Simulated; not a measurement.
Entries from a set of simulations; values are calculated unless marked as measured.

KLiF3 (built on the sites of a database entry of KAgF3): from the cell to its phonons. The structure is orthorhombic, space group Cmmm (No. 65). Conventional cell: a = 5.270 Å, b = 5.528 Å, c = 3.823 Å, α = 90.00°, β = 90.00°, γ = 90.00°. Nearest to K lie 12 F at 2.64 to 2.76 Å. Li has 6 F at 1.91 Å nearest. Nearest to F lie 2 Li at 1.91 Å and 4 K at 2.70 Å. Nearest to F lie 2 Li at 1.91 Å and 4 K at 2.64 to 2.76 Å. Farther neighbours and most contacts between anions are not listed. The calculation used DFT LDA, scalar-relativistic, plane waves, PAW, with cutoff 420 eV, 12×12×12 k-mesh, 2×2×2 q-mesh, Methfessel-Paxton occupations, smearing width 0.2 eV in one of its runs. The space group after relaxation (within 0.01 Å) is Cmmm, the volume per atom is 11.1 Å³ and the electronic character is no gap on this mesh. The highest optical mode at the zone centre (no LO-TO term) is 462 cm⁻¹, the lowest optical zone-centre mode is 153 cm⁻¹ and the lowest mode on the q mesh (acoustic modes at Γ apart) is 95.8 cm⁻¹. The highest frequency on the path or at a solved wavevector is 462 cm⁻¹, the zero-point energy per atom is 41.6 meV and the heat capacity at 300 K is 22.3 J/(mol atoms K). The vibrational entropy at 300 K is 27.6 J/(mol atoms K) and the Debye temperature (second moment) is 462 K. The imaginary modes on the 2×2×2 q mesh are none. It took 5 runs, 5.5 min in all on 8 threads of Intel Xeon 6975P-C (Granite Rapids), shared host (the runs of this entry). The structure is a minimum as far as tested: no mode is imaginary at the 6 irreducible wavevectors of the 2×2×2 mesh, and the softest away from the acoustic zeros lies at 96 cm⁻¹. The optical modes at Γ span 153 to 462 cm⁻¹. The structure was built from a prototype and need not be the compound's stable phase. With no gap, or one that is small against the smearing, the frequencies hang on the k mesh and the smearing, most of all near Kohn anomalies. The phonon runs are without spin polarisation, although the cell has an odd electron count. The starting cell was built on a prototype and not taken from a measurement, so the phase need not exist. The q mesh stands for a supercell only 7.6 Å across, so branches between the solved wavevectors are rough. These are harmonic frequencies at zero temperature: anharmonic shifts, linewidths and thermal expansion are left out.

```xyz
5
Lattice="2.6352 -2.7640 0.0000 2.6352 2.7640 0.0000 0.0000 0.0000 3.8230" Properties=species:S:1:pos:R:3 pbc="T T T"
K     0.0000    0.0000    1.9115
Li    2.6352    0.0000    0.0000
F     1.3176   -1.3820    0.0000
F     1.3176    1.3820    0.0000
F     2.6352    0.0000    1.9115
```

[Logs are printed without paths, hosts, clocks, repeated set-up lines and the standing remarks that a program may print on its own settings, such as how far it seeks lower states.]

[Hosts, paths, dates, database ids (printed as entryN), source tags and the programs' standing remarks are cut or masked in the printed files.]
